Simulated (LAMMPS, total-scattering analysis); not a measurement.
# Bridging oxygens and Qⁿ classes in the glass 88 SiO₂ – 12 ZrO₂, counted from the composition

Zirconia is added to silica glass to raise its refractive index and its resistance to alkaline attack. It also brings in extra oxygen, which breaks links between the SiO₄ tetrahedra. How many oxygens can still bridge two tetrahedra, how connected is the network that remains, and how are the broken links shared out? Composition settles the first question almost alone. The last needs an assumption about disorder, which a melt-quench simulation can test.

## Counting bonds

We take silicon as the only network former and zirconium as a modifier. The first approximation is that each of the $T$ silicon atoms binds exactly four oxygens, so that there are $4T$ Si–O bonds. The second is that every oxygen binds either two silicons (bridging, BO) or one (non-bridging, NBO). Counting atoms and then bonds,

$$N_{BO}+N_{NBO}=N_O,\qquad 2N_{BO}+N_{NBO}=4T,$$

which gives

$$N_{NBO}=2N_O-4T,\qquad \bar n=4-\frac{N_{NBO}}{T},$$

where $\bar n$ is the mean number of bridges per tetrahedron. In pure silica $N_O=2T$, so $N_{NBO}=0$ and $\bar n=4$, as it should be. Each ZrO₂ unit adds two oxygens and no former, and therefore creates four non-bridging oxygens.

The second approximation can be relaxed. Let $N_k$ be the number of oxygens bound to $k$ silicons, with free oxygens ($k=0$) and triclusters ($k=3$) now allowed. The same two counts give

$$N_1+2N_0-N_3=2N_O-4T.$$

## Spreading the bridges over the tetrahedra

A tetrahedron with $n$ bridging corners belongs to class $Q^n$. The mean $\bar n$ does not fix the shares of the classes, and two limiting assumptions are useful.

If each corner bridges independently with probability $p=\bar n/4$, the shares are binomial:

$$Q^n=\binom{4}{n}p^n(1-p)^{4-n}.$$

If the non-bridging oxygens avoid each other, only the two classes next to $\bar n$ occur. For $3<\bar n<4$ this means $Q^4=\bar n-3$, with all the rest in $Q^3$.

The two cases are linked by an identity. Subtracting $3\sum Q^n=3$ from $\sum nQ^n=\bar n$ gives

$$Q^4=(\bar n-3)+Q^2+2Q^1+3Q^0.$$

Any excess of $Q^4$ over the two-class value thus measures how often non-bridging oxygens share a tetrahedron.

## The numbers for this glass

| quantity | symbol | value | unit | origin |
| --- | --- | --- | --- | --- |
| atoms of Si in the cell | $N_{Si}$ | 293 | – | from the composition of the simulated cell |
| atoms of O in the cell | $N_{O}$ | 666 | – | from the composition of the simulated cell |
| share of free oxygens | $f_0$ | 0.80 | % | computed [1] |
| share of oxygens with three formers | $f_3$ | 1.0 | % | computed [1] |

[1] Computed: LAMMPS, classical molecular dynamics, Morse and Coulomb pair potential with partial charges (Pedone and co-workers, 2006).

The number of non-bridging oxygens is

$$N_{NBO}=2\times666-4\times293=160,$$

four for each of the 40 zirconium atoms. As a share of all oxygens,

$$f_{NBO}=\frac{160}{666}=24.0\ \%.$$

Per tetrahedron,

$$\frac{N_{NBO}}{T}=\frac{160}{293}=0.546,\qquad \bar n=4-0.546=3.45,\qquad p=\frac{3.45}{4}=0.863.$$

The two models then give for the fully linked tetrahedra

$$Q^4_{rand}=0.863^4=55.5\ \%,\qquad Q^4_{bin}=3.45-3=45.0\ \%.$$

## Is the network rigid?

An atom with $r$ bonds contributes $r/2$ bond-length constraints and, for $r\ge2$, $2r-3$ angular ones. That makes 7 for silicon, 2 for a bridging oxygen and ½ for a non-bridging oxygen, whose single bond defines no angle. With $666-160=506$ bridging oxygens, the mean over silicon and oxygen is

$$n_c=\frac{7\times293+2\times506+160/2}{293+666}=\frac{3063+80}{959}=3.28.$$

This lies above the rigidity threshold of three constraints per atom, but the verdict is fragile. The Si–O–Si angle in silica glasses is soft and widely spread. If it is not counted as a constraint, each bridging oxygen loses one, $n_c$ falls by $506/959$, or about 0.5, and the network drops below the threshold. The constraints imposed by zirconium, left out here, act the other way.

## Against the simulation

The reference is a classical molecular dynamics glass made with a fitted pair potential; it is not a measurement. Its bonds are counted within a cutoff at the first minimum of each pair function.

Oxygens by number of formers bound, simulated glass (computed: LAMMPS, classical molecular dynamics, Morse and Coulomb pair potential with partial charges (Pedone and co-workers, 2006)):

| formers bound | share (%) |
| --- | --- |
| 0 | 0.800 |
| 1 | 23.7 |
| 2 | 74.6 |
| 3 or more | 1.00 |

With the simulated shares of free oxygens and triclusters, the relaxed count gives

$$f_1'=24.0-2\times0.80+1.0=23.4\ \%.$$

Qⁿ classes over all tetrahedra, simulated glass (computed: LAMMPS, classical molecular dynamics, Morse and Coulomb pair potential with partial charges (Pedone and co-workers, 2006)):

| n | share (%) |
| --- | --- |
| 0 | 0 |
| 1 | 0.800 |
| 2 | 9.40 |
| 3 | 33.2 |
| 4 | 56.7 |

| quantity | model | reference value | unit | model less reference |
| --- | --- | --- | --- | --- |
| share of non-bridging oxygens | 24.0 | 23.7 (a) | % | +0.30 |
| the same with free oxygens and triclusters counted | 23.4 | 23.7 (a) | % | −0.30 |
| mean number of bridges | 3.45 | 3.46 (a) | – | −0.010 |
| share of Q4, random model | 55.5 | 56.7 (a) | % | −1.2 |
| share of Q4, two-class model | 45.0 | 56.7 (a) | % | −11.7 |

(a) Full calculation, as in [1].

Both estimates of the non-bridging share differ from the simulation by about two oxygens in 666. The relaxed count takes two shares from the simulation itself and is an identity when every silicon is fourfold coordinated. Its small difference comes from rounding and from the rare silicon atoms that the simulation leaves with three oxygens; each missing bond adds one non-bridging oxygen. The simple count also needs free oxygens and triclusters to be rare or to offset each other. Its agreement, like that of $\bar n$, is thus a modest test: the simulated cell has the same composition, and what is confirmed is that the two approximations nearly hold.

The $Q^n$ classes test more. The random model falls short in $Q^4$ by 1.2 points, or three to four tetrahedra. At fixed $\bar n$, the identity above ties the scatter of $Q^4$ to the number of tetrahedra with more than one non-bridging oxygen. There are about thirty of these, and a random count of that size varies by roughly its square root, five or so. The random model therefore agrees with the simulation.

The two-class model is too low by 11.7 points. The $Q^2$ and $Q^1$ tetrahedra it forbids account for about 11 of them through the same identity; the rest comes from rounding and from the slightly higher mean number of bridges in the simulation. Simulated quenching is very fast and freezes in the disorder of a hot melt, which favours a random spread.

So about three quarters of the oxygens bridge, a tetrahedron keeps about three and a half of its four links, and somewhat more than half of the tetrahedra remain fully linked.

## A rule of thumb and its limits

**Each ZrO₂ added to silica creates four non-bridging oxygens; for a rapidly quenched glass, spread them over the tetrahedra at random.**

"Non-bridging" here refers to silicon alone. Zirconium binds oxygen strongly and acts in part as a former, so a Si–O–Zr link is not a loose end. The count describes the silicate part of the network and understates how well the whole glass holds together.

The rule also needs zirconium to be well dispersed. Silica–zirconia glasses tend to separate on heating into silica-rich and zirconia-rich regions. Oxygens surrounded only by zirconium are then free oxygens in this count, and each one removes two non-bridging oxygens from the estimate. In a separated glass the rule gives too many broken links and too few $Q^4$ tetrahedra.

Measured cost of a run of the study that this comes from (LAMMPS, dynamics of 36948 steps in all, Zr40Si293O666, 999 atoms): 3.5 min on 1 thread of Arm Neoverse V1, shared host.
